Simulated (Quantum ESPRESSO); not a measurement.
## Gd L₃-edge XANES of GdAlO3 (Pm-3m)

Aim: the near-edge shape at the Gd L₃ edge of GdAlO3 (Pm-3m), and what the core hole does to it.

Calculated with Quantum ESPRESSO 7.5; X-ray absorption near-edge structure, plane-wave PAW PBEsol, one-electron final states by a Lanczos continued fraction, without spin-orbit coupling.

**1. Set-up**

Symmetry: Pm-3m, No. 221, cubic system. Conventional cell: a = 3.735 Å, b = 3.735 Å, c = 3.735 Å, α = 90.00°, β = 90.00°, γ = 90.00°. Nearest to Gd lie 12 O at 2.64 Å. Nearest to Al lie 6 O at 1.87 Å. Nearest to O lie 2 Al at 1.87 Å and 4 Gd at 2.64 Å. Farther neighbours and most contacts between anions are not listed.

**2. Ground state of the crystal**

The ground state comes first: it tells whether the system has a gap, which decides how the excited electron is treated.

The PAW data sets are made with ld1.x, with reconstruction data.

File scf.in:

```
&control
   calculation='scf', prefix='x', pseudo_dir='../pp', outdir='tmp', tprnfor=.true.
/
&system
   ibrav=0, nat=5, ntyp=3, nbnd=20
   ecutwfc=47, ecutrho=360
   occupations='smearing', smearing='mv', degauss=0.015
/
&electrons
   conv_thr=5.0e-08, electron_maxstep=120
   mixing_beta=0.5
/
ATOMIC_SPECIES
Gd3 1.0 Gd.pbesol-spdn-kjpaw.UPF
Al 1.0 Al.pbesol-nl-kjpaw.UPF
O 1.0 O.pbesol-n-kjpaw.UPF
CELL_PARAMETERS angstrom
  3.73532800 0.00000000 0.00000000
  0.00000000 3.73532800 0.00000000
  0.00000000 0.00000000 3.73532800
ATOMIC_POSITIONS crystal
Gd3  0.00000000 0.00000000 0.00000000
Al   0.50000000 0.50000000 0.50000000
O    0.50000000 0.50000000 0.00000000
O    0.50000000 0.00000000 0.50000000
O    0.00000000 0.50000000 0.50000000
K_POINTS automatic
7 7 7 0 0 0
```

Launch:

```
$ OMP_NUM_THREADS=1 mpirun --oversubscribe --bind-to none -np 4 pw.x -nk 4 -in scf.in > scf.out
```

Log:

```text
     [... banner and references ...]
using ibrav=0 with symmetry is DISCOURAGED, use correct ibrav instead

     G-vector sticks info
     --------------------

     Using Slab Decomposition

     bravais-lattice index     =            0
     lattice parameter (alat)  =       7.0587  a.u.
     unit-cell volume          =     351.7085 (a.u.)^3
     number of atoms/cell      =            5
     number of atomic types    =            3
     number of electrons       =        32.00
     number of Kohn-Sham states=           20
     kinetic-energy cutoff     =      47.0000  Ry
     charge density cutoff     =     360.0000  Ry
     scf convergence threshold =      5.0E-08
     mixing beta               =       0.5000
     number of iterations used =            8  plain     mixing
     Exchange-correlation= SLA  PW   PSX  PSC
                           (   1   4  10   8   0   0   0)

     celldm(1)=   7.058747  celldm(2)=   0.000000  celldm(3)=   0.000000
     celldm(4)=   0.000000  celldm(5)=   0.000000  celldm(6)=   0.000000

     crystal axes: (cart. coord. in units of alat)
               a(1) = (   1.000000   0.000000   0.000000 )
               a(2) = (   0.000000   1.000000   0.000000 )
               a(3) = (   0.000000   0.000000   1.000000 )

     reciprocal axes: (cart. coord. in units 2 pi/alat)
               b(1) = (  1.000000  0.000000  0.000000 )
               b(2) = (  0.000000  1.000000  0.000000 )
               b(3) = (  0.000000  0.000000  1.000000 )

     PseudoPot. #1 for Gd:     Pseudo is Projector augmented-wave + core cor, Zval = 11.0

     PseudoPot. #2 for Al:     Pseudo is Projector augmented-wave + core cor, Zval =  3.0

     ../pp/O.pbesol-n-kjpaw.UPF
     Pseudo is Projector augmented-wave + core cor, Zval =  6.0
     Shape of augmentation charge: PSQ
     Using radial grid of 1095 points,  4 beta functions with:
                l(1) =   0
                l(2) =   0
                l(3) =   1
                l(4) =   1
     Q(r) pseudized with 0 coefficients

     atomic species   valence    mass     pseudopotential
     Gd3              11.00     1.00000     Gd( 1.00)
     Al                3.00     1.00000     Al( 1.00)
     O                 6.00     1.00000     O ( 1.00)

     48 Sym. Ops., with inversion, found

   Cartesian axes

     site n.     atom                  positions (alat units)
         1        Gd3    tau(   1) = (   0.0000000   0.0000000   0.0000000  )
         2        Al     tau(   2) = (   0.5000000   0.5000000   0.5000000  )
         3        O      tau(   3) = (   0.5000000   0.5000000   0.0000000  )
         4        O      tau(   4) = (   0.5000000   0.0000000   0.5000000  )
         5        O      tau(   5) = (   0.0000000   0.5000000   0.5000000  )

     number of k points=    20  Marzari-Vanderbilt smearing, width (Ry)=  0.0150
                       cart. coord. in units 2pi/alat
        k(    1) = (   0.0000000   0.0000000   0.0000000), wk =   0.0058309
        k(    2) = (   0.0000000   0.0000000   0.1428571), wk =   0.0349854
        k(    3) = (   0.0000000   0.0000000   0.2857143), wk =   0.0349854
        k(    4) = (   0.0000000   0.0000000   0.4285714), wk =   0.0349854
        k(    5) = (   0.0000000   0.1428571   0.1428571), wk =   0.0699708
[...]
k(   18) = (   0.2857143   0.2857143   0.4285714), wk =   0.1399417
        k(   19) = (   0.2857143   0.4285714   0.4285714), wk =   0.1399417
        k(   20) = (   0.4285714   0.4285714   0.4285714), wk =   0.0466472

     Dense  grid:    40651 G-vectors     FFT dimensions: (  45,  45,  45)

     Smooth grid:    15419 G-vectors     FFT dimensions: (  32,  32,  32)

     Initial potential from superposition of free atoms

     starting charge      31.9763, renormalised to      32.0000
     Starting wfcs are   29 randomized atomic wfcs
     Checking if some PAW data can be deallocated...

[...]
estimated scf accuracy    <       0.23931212 Ry

     iteration #  3     ecut=    47.00 Ry     beta= 0.50
     Davidson diagonalization with overlap
     ethr =  7.48E-04,  avg # of iterations =  2.5

     total energy              =    -712.09068842 Ry
     estimated scf accuracy    <       0.03872835 Ry

     iteration #  4     ecut=    47.00 Ry     beta= 0.50
     Davidson diagonalization with overlap
     ethr =  1.21E-04,  avg # of iterations =  6.0

     total energy              =    -712.11593620 Ry
     estimated scf accuracy    <       0.00685286 Ry

     iteration #  5     ecut=    47.00 Ry     beta= 0.50
     Davidson diagonalization with overlap
     ethr =  2.14E-05,  avg # of iterations =  5.8

     total energy              =    -712.11770336 Ry
     estimated scf accuracy    <       0.00130420 Ry

[...]
c_bands:  1 eigenvalues not converged
[...]
total energy              =    -712.11801060 Ry
[...]
iteration # 12     ecut=    47.00 Ry     beta= 0.50
     Davidson diagonalization with overlap
     ethr =  1.70E-09,  avg # of iterations =  1.9

     total energy              =    -712.11801062 Ry
     estimated scf accuracy    <       0.00000013 Ry

     iteration # 13     ecut=    47.00 Ry     beta= 0.50
     Davidson diagonalization with overlap
     ethr =  4.14E-10,  avg # of iterations =  3.0

     total energy              =    -712.11801063 Ry
     estimated scf accuracy    <       0.00000006 Ry

     iteration # 14     ecut=    47.00 Ry     beta= 0.50
     Davidson diagonalization with overlap
     ethr =  1.76E-10,  avg # of iterations =  3.8

     End of self-consistent calculation

          k = 0.0000 0.0000 0.0000 (  1935 PWs)   bands (ev):

   -31.9788  -9.4719  -9.4719  -9.4719  -7.7175  -5.1700  -5.1700   5.9646
     5.9646   5.9646   9.5984   9.5984   9.5984  10.5422  10.5422  10.5422
    13.9180  13.9180  15.9595  16.5126

          k = 0.0000 0.0000 0.1429 (  1915 PWs)   bands (ev):

   -31.9757  -9.6788  -9.4625  -9.4625  -7.4593  -5.2271  -5.1543   5.9722
     5.9722   6.0294   9.2137   9.4049   9.4049  10.0632  10.4106  10.4106
    14.2837  14.5009  16.0491  16.4764

          k = 0.0000 0.0000 0.2857 (  1915 PWs)   bands (ev):

   -31.9686 -10.0361  -9.4412  -9.4412  -6.9206  -5.4289  -5.1187   5.9753
[...]
15.2388  15.6529  16.2687  17.6301

          k = 0.0000 0.0000 0.4286 (  1912 PWs)   bands (ev):

[...]
16.2257  16.4681  16.5240  18.6114

          k = 0.0000 0.1429 0.1429 (  1907 PWs)   bands (ev):

[...]
14.7068  14.7387  16.5634  16.7815

[...]
k = 0.2857 0.2857 0.4286 (  1911 PWs)   bands (ev):

[...]
16.6925  16.9029  16.9037  17.7030

          k = 0.2857 0.4286 0.4286 (  1912 PWs)   bands (ev):

[...]
6.6735   7.3976   7.4239   8.5536   9.1815  10.2712  10.3054  10.8694
    16.4567  16.8563  16.8846  17.6114

          k = 0.4286 0.4286 0.4286 (  1896 PWs)   bands (ev):

   -31.9338  -9.7523  -9.7163  -9.7163  -5.9851  -5.9085  -5.9085   3.3377
     7.0935   7.2664   7.2664   9.2275   9.2275  10.8078  10.8078  10.9736
    16.1013  16.2205  16.2205  18.0399

     the Fermi energy is    12.1097 ev

!    total energy              =    -712.11801063 Ry
     total all-electron energy =    -23470.481349 Ry
     estimated scf accuracy    <          6.8E-09 Ry
     smearing contrib. (-TS)   =       0.00000000 Ry
     internal energy E=F+TS    =    -712.11801063 Ry

     The total energy is F=E-TS. E is the sum of the following terms:
     one-electron contribution =      -9.85457150 Ry
     hartree contribution      =      28.86488652 Ry
     xc contribution           =     -87.61998018 Ry
     ewald contribution        =    -155.13637973 Ry
     one-center paw contrib.   =    -488.37196574 Ry

     convergence has been achieved in  14 iterations

     Forces acting on atoms (cartesian axes, Ry/au):

     atom    1 type  1   force =     0.00000000    0.00000000    0.00000000
     atom    2 type  2   force =     0.00000000    0.00000000    0.00000000
     atom    3 type  3   force =     0.00000000    0.00000000    0.00000000
     atom    4 type  3   force =     0.00000000    0.00000000    0.00000000
     atom    5 type  3   force =     0.00000000    0.00000000    0.00000000

     Total force =     0.000000     Total SCF correction =     0.000000

     XML data file, charge density, pseudopotentials, collected wavefunctions

=------------------------------------------------------------------------------=
   JOB DONE.
=------------------------------------------------------------------------------=
```

Elapsed: 8.7 s, on 4 MPI ranks of Intel Xeon Platinum 8559C (Emerald Rapids), shared host; peak memory 0.1 GiB.

Absorbing atoms carry a label of their own (element plus a letter or digit), as the spectrum program needs them as separate species.

The mesh shows a gap of 2.94 eV, so the hole is first treated in a charged cell, without the excited electron.

**3. Spectrum without a core hole, Gd atom 1**

Without a hole the spectrum is the empty density of states of the right symmetry on the absorber, weighted by matrix elements. It needs only the small cell and serves as the baseline.

The absorber has 12 O at 2.64 Å (cuboctahedral, site symmetry m-3m).

File xspectra.in:

```
&input_xspectra
   calculation='xanes_dipole', edge='L3'
   prefix='x', outdir='tmp', xiabs=1, xe0=12.4458
   xonly_plot=.false., x_save_file='xanes.sav'
   xniter=3000, xcheck_conv=20, xerror=0.005
   xcoordcrys=.false., xepsilon(1)=1, xepsilon(2)=0, xepsilon(3)=0
/
&plot
   xnepoint=501, xemin=-10, xemax=70, terminator=.true., cut_occ_states=.true.
   xgamma=0.4
/
&pseudos
   filecore='../Gd.wfc'
/
&cut_occ
   cut_desmooth=0.1, cut_stepl=0.05, cut_stepu=0.05, cut_ierror=1e-5
/
5 5 5 0 0 0
```

Launch:

```
$ OMP_NUM_THREADS=1 mpirun --oversubscribe --bind-to none -np 4 xspectra.x -nk 4 -in xspectra.in > xspectra.out
```

Log:

```text
     [... banner and references ...]
Reading input_file

     calculation: xanes_dipole

     xepsilon  [cartesian coordinates]:   1.000000   0.000000   0.000000

     xonly_plot: FALSE
        => complete calculation: Lanczos + spectrum plot

     filecore (core-wavefunction file): ../Gd.wfc

     main plot parameters:
        cut_occ_states: TRUE
        gamma_mode:  constant
        -> using xgamma [eV]:  0.40
        xemin [eV]: -10.00
        xemax [eV]:  70.00
        xnepoint:  501
        xe0 [eV]:  12.445800 (energy zero read in input file)

[...]
Results of STEP 1 successfully written in x_save_file
     x_save_file name:
     ->  xanes.sav
     x_save_file version:  2

     ... End STEP 1 ...

     ... Begin STEP 2 ...

     The spectrum is calculated using the following parameters:
        xe0 [eV]:   12.4458
        the occupied states are elimintate from the spectrum
        xemin [eV]: -10.00
        xemax [eV]:  70.00
        xnepoint:  501
        constant broadening parameter [eV]:    0.400
        Core level energy [eV]:  -7243.
         (from electron binding energy of neutral atoms in X-ray data booklet)

     Cross-section successfully written in xanes.dat

     ... End STEP 2 ...

                                END JOB XSpectra
```

It took 25 s on 4 MPI ranks; peak memory 0.09 GiB; 98 s of CPU time.

The core hole lives too briefly for so narrow a line (tabulated full width 4.0 eV). The run keeps xgamma small, and the tables are broadened afterwards: Lorentzian half width 2 eV (not a setting of the program: the run's 0.4 eV curve was folded afterwards with a further Lorentzian).

The Gd L₃ spectrum, Gd atom 1, no core hole (energy from the lowest empty level; intensity scaled to a mean of 1 over the first 20 eV; folded afterwards to Lorentzian half width 2 eV; the points at xe0, where the cut of filled states can leave a spike, are interpolated):

| E (eV) | intensity |
| --- | --- |
| -2.0 | 0.39 |
| -1.4 | 0.48 |
| -0.8 | 0.60 |
| -0.2 | 0.76 |
| 0.4 | 0.98 |
| 1.0 | 1.27 |
| 1.6 | 1.61 |
| 2.2 | 1.97 |
| 2.8 | 2.25 |
| 3.4 | 2.36 |
| 4.0 | 2.27 |
| 4.6 | 2.01 |
| 5.2 | 1.67 |
| 5.8 | 1.34 |
| 6.4 | 1.08 |
| 7.0 | 0.91 |
| 7.6 | 0.79 |
| 8.2 | 0.71 |
| 8.8 | 0.66 |
| 9.4 | 0.64 |
| 10.0 | 0.62 |
| 10.6 | 0.62 |
| 11.2 | 0.61 |
| 11.8 | 0.62 |
| 12.4 | 0.63 |
| 13.0 | 0.65 |
| 13.6 | 0.67 |
| 14.2 | 0.68 |
| 14.8 | 0.67 |
| 15.4 | 0.64 |
| 16.0 | 0.61 |
| 16.6 | 0.59 |
| 17.2 | 0.58 |
| 17.8 | 0.59 |
| 18.4 | 0.59 |
| 19.0 | 0.60 |
| 19.6 | 0.60 |
| 20.2 | 0.60 |
| 20.8 | 0.61 |
| 21.4 | 0.63 |
| 22.0 | 0.66 |
| 22.6 | 0.69 |
| 23.2 | 0.72 |
| 23.8 | 0.75 |
| 24.4 | 0.77 |
| 25.0 | 0.80 |
| 25.6 | 0.84 |
| 26.2 | 0.90 |
| 26.8 | 0.97 |
| 27.4 | 1.04 |
| 28.0 | 1.10 |
| 28.6 | 1.13 |
| 29.2 | 1.15 |
| 29.8 | 1.14 |
| 30.4 | 1.10 |
| 31.0 | 1.04 |
| 31.6 | 0.97 |

Main maxima below 30 eV (height): 3.4 eV (2.36), 14.3 eV (0.68) and 29.2 eV (1.15). At an L edge the dipole rule selects empty d (and weakly s) states on the absorber, and the strong line at the onset measures the empty part of its d band.

**4. Supercell without a hole, the energy reference**

The photon energy needs a difference of total energies, so the cell and mesh of the coming hole run are first run without a hole.

File scf.in:

```
&control
   calculation='scf', prefix='x', pseudo_dir='../pp', outdir='tmp', tprnfor=.true.
/
&system
   ibrav=0, nat=10, ntyp=3, nbnd=36
   ecutwfc=47, ecutrho=360
   occupations='fixed'
/
&electrons
   conv_thr=1.0e-07, electron_maxstep=120
   mixing_beta=0.5
/
ATOMIC_SPECIES
Gd 1.0 Gd.pbesol-spdn-kjpaw.UPF
Al 1.0 Al.pbesol-nl-kjpaw.UPF
O 1.0 O.pbesol-n-kjpaw.UPF
CELL_PARAMETERS angstrom
  3.73532800 0.00000000 3.73532800
  0.00000000 3.73532800 3.73532800
  -3.73532800 -3.73532800 0.00000000
ATOMIC_POSITIONS crystal
Gd   0.00000000 0.00000000 0.00000000
Gd   0.50000000 0.50000000 0.50000000
Al   0.25000000 0.25000000 0.75000000
Al   0.75000000 0.75000000 0.25000000
O    0.00000000 0.00000000 0.50000000
O    0.50000000 0.50000000 0.00000000
O    0.50000000 0.00000000 0.00000000
O    0.00000000 0.50000000 0.50000000
O    0.00000000 0.50000000 0.00000000
O    0.50000000 0.00000000 0.50000000
K_POINTS automatic
4 4 4 0 0 0
```

Launch:

```
$ OMP_NUM_THREADS=1 mpirun --oversubscribe --bind-to none -np 4 pw.x -nk 4 -in scf.in > scf.out
```

Log:

```text
     [... banner and references ...]
[banner, memory and clock lines left out]
Found identity + ( -0.5000 -0.5000 -0.5000) symmetry
     This is a supercell, fractional translations are disabled
     using ibrav=0 with symmetry is DISCOURAGED, use correct ibrav instead

     G-vector sticks info

     bravais-lattice index     =            0
     lattice parameter (alat)  =       9.9826  a.u.
     unit-cell volume          =     703.4169 (a.u.)^3
     number of atoms/cell      =           10
[...]
Forces acting on atoms (cartesian axes, Ry/au):

     atom    1 type  1   force =    -0.00000000    0.00000000    0.00000000
     atom    2 type  1   force =     0.00000000    0.00000000    0.00000000
     atom    3 type  2   force =     0.00000000    0.00000000    0.00000000
[...]
atom    9 type  3   force =    -0.00000000   -0.00000000    0.00000000
     atom   10 type  3   force =    -0.00000000   -0.00000000    0.00000000

     Total force =     0.000000     Total SCF correction =     0.000000

     XML data file, charge density, pseudopotentials, collected wavefunctions
[key lines of the parts left out:]
!    total energy              =   -1424.23580344 Ry
convergence has been achieved in  19 iterations
```

Elapsed: 23 s, on 4 MPI ranks; peak memory 0.19 GiB; 89 s of CPU time.

Reference energy: -638664.330 eV with the cores included.

**5. The atom with a core hole**

The final state has one core electron fewer, so a PAW data set is made for an atom with that hole.

File Gd.pbesol-spdn-kjpaw-2pch.ld1.in:

```
&input
   title='Gd', zed=64., rel=1, iswitch=3, dft='PBESOL',
   config='1s2 2s2 2p5 3s2 3p6 3d10 4s2 4p6 4d10 5s2 5p6 4f7.0 5d2 6s1.5 6p0.5'
/
&inputp
   file_pseudopw='Gd.pbesol-spdn-kjpaw-2pch.UPF', author='',
   lpaw=.true.,
   pseudotype=3,
   lloc=-1,
   rcloc=2.0,
   which_augfun='PSQ',
   rmatch_augfun_nc=.true.,
   nlcc=.true.,
   new_core_ps=.true.,
   rcore=1.1,
   tm=.true.,
   zval=12,
   lgipaw_reconstruction=.true., use_paw_as_gipaw=.true.
/
6
5S  1  0  2.00  0.00  1.30  1.70  0.0
6S  2  0  1.50  0.00  1.30  1.70  0.0
5P  2  1  6.00  0.00  1.30  1.80  0.0
6P  3  1  0.50  0.00  1.30  1.80  0.0
5D  3  2  2.00  0.00  1.30  2.00  0.0
5D  3  2  0.00  2.00  1.30  2.00  0.0
```

Launch:

```
$ ld1.x < Gd.pbesol-spdn-kjpaw-2pch.ld1.in > Gd.pbesol-spdn-kjpaw-2pch.ld1.out
```

Log:

```text
     [... banner and references ...]
PAW data will be used for GIPAW calculation
     --------------------------- All-electron run ----------------------------

     Gd
     scalar relativistic calculation

     atomic number is 64.00
     dft =PBESOL   lsd =0 sic =0 latt =0  beta=0.20 tr2=1.0E-14
     Exchange-correlation= PBESOL
                           (   1   4  10   8   0   0   0)
     mesh =1263 r(mesh) = 101.10069 a.u. xmin = -7.00 dx = 0.01250
     1 Ry =  13.60569312 eV, c = 137.03599908

     n l     nl                  e(Ry)          e(Ha)          e(eV)
     1 0     1S 1( 2.00)     -3701.5605     -1850.7803    -50362.2968
     2 0     2S 1( 2.00)      -620.0528      -310.0264     -8436.2485
     2 1     2P 1( 5.00)      -554.4511      -277.2255     -7543.6914
[...]
3 2     3D 1(10.00)       -91.5283       -45.7642     -1245.3060
[...]
4 2     4D 1(10.00)       -11.9610        -5.9805      -162.7377
[...]
final scf error:  2.5E-15 reached in  38 iterations

     Etot =  -21987.795230 Ry,  -10993.897615 Ha, -299159.194345 eV

     Ekin =   23626.281761 Ry,   11813.140880 Ha,  321451.939273 eV
     Encl =  -53620.126003 Ry,  -26810.063001 Ha, -729538.979608 eV
     Eh   =    8480.844604 Ry,    4240.422302 Ha,  115387.769106 eV
     Exc  =    -474.795592 Ry,    -237.397796 Ha,   -6459.923117 eV

     normalization and overlap integrals

     s(1S/1S) =  1.000000  <r> =   0.0219  <r2> =    0.0007  r(max) =   0.0140
     s(1S/2S) = -0.023050
     s(1S/3S) = -0.010042
     s(1S/4S) = -0.004852
[...]
s(2S/2S) =  1.000000  <r> =   0.0928  <r2> =    0.0102  r(max) =   0.0784
[...]
normalization and overlap integrals

[...]
s(3D/3D) =  1.000000  <r> =   0.2169  <r2> =    0.0552  r(max) =   0.1766
     s(3D/4D) = -0.001296
     s(3D/5D) = -0.000301
[...]
s(4S/6S) = -0.000174
[...]
s(4P/6P) = -0.000108
     s(4D/4D) =  1.000000  <r> =   0.6183  <r2> =    0.4430  r(max) =   0.5440
     s(4D/5D) = -0.000223
     s(5S/5S) =  1.000000  <r> =   1.2975  <r2> =    1.8923  r(max) =   1.1660
     s(5S/6S) = -0.000094
     s(5P/5P) =  1.000000  <r> =   1.5034  <r2> =    2.5646  r(max) =   1.3213
     s(5P/6P) = -0.000054
     s(4F/4F) =  1.000000  <r> =   0.7867  <r2> =    0.7901  r(max) =   0.5440
     s(5D/5D) =  1.000000  <r> =   2.4666  <r2> =    7.3885  r(max) =   1.8060
     s(6S/6S) =  1.000000  <r> =   3.7671  <r2> =   16.1106  r(max) =   3.2095
     s(6P/6P) =  1.000000  <r> =   5.2375  <r2> =   31.6913  r(max) =   4.2786

     ------------------------ End of All-electron run ------------------------

     ---------------------- Testing the pseudopotential ----------------------

     Gd
     scalar relativistic calculation

     atomic number is 64.00   valence charge is 12.00
     dft = SLA  PW   PSX  PSC   lsd =0 sic =0 latt =0  beta=0.20 tr2=1.0E-14
     mesh =1263 r(mesh) = 101.10069 xmin = -7.00 dx = 0.01250

     n l     nl             e AE (Ry)        e PS (Ry)    De AE-PS (Ry)
[...]
3 1     6P   1( 0.50)       -0.12400       -0.12400       -0.00000
     3 2     5D   1( 2.00)       -0.30767       -0.30766       -0.00001

     eps = 8.9E-15  iter =  6

     Etot =  -21987.795230 Ry,  -10993.897615 Ha, -299159.194345 eV
     Etotps =  -546.753076 Ry,    -273.376538 Ha,   -7438.954561 eV

     Ekin =     161.796317 Ry,      80.898158 Ha,    2201.351032 eV
     Encl =    -301.358807 Ry,    -150.679404 Ha,   -4100.195453 eV
     Ehrt =      67.605151 Ry,      33.802575 Ha,     919.814937 eV
     Ecxc =    -474.795736 Ry,    -237.397868 Ha,   -6459.925077 eV
     (Ecc =     -46.306293 Ry,     -23.153147 Ha,    -630.029218 eV)

     ---------------------- End of pseudopotential test ----------------------
```

The job ended after 1.1 s (1 MPI rank; peak memory 0.12 GiB).

(Continued in part 2 of 3.)

[Banner, clock and machine lines of the logs are left out without a mark of their own.]

[Logs are printed without paths, hosts, clocks, repeated set-up lines and the standing remarks that a program may print on its own settings, such as how far it seeks lower states.]

[Hosts, paths, dates, database ids (printed as entryN), source tags and the programs' standing remarks are cut or masked in the printed files.]

[Lists of maxima count a maximum above −3 eV only where it reaches 4 % of the highest in the window and stands out from its surroundings by 2 % of it (1.5 % where it reaches 55 %); shoulders and weaker maxima are passed over, and of the rest the first, up to two pre-edge ones and the few strongest are named.]
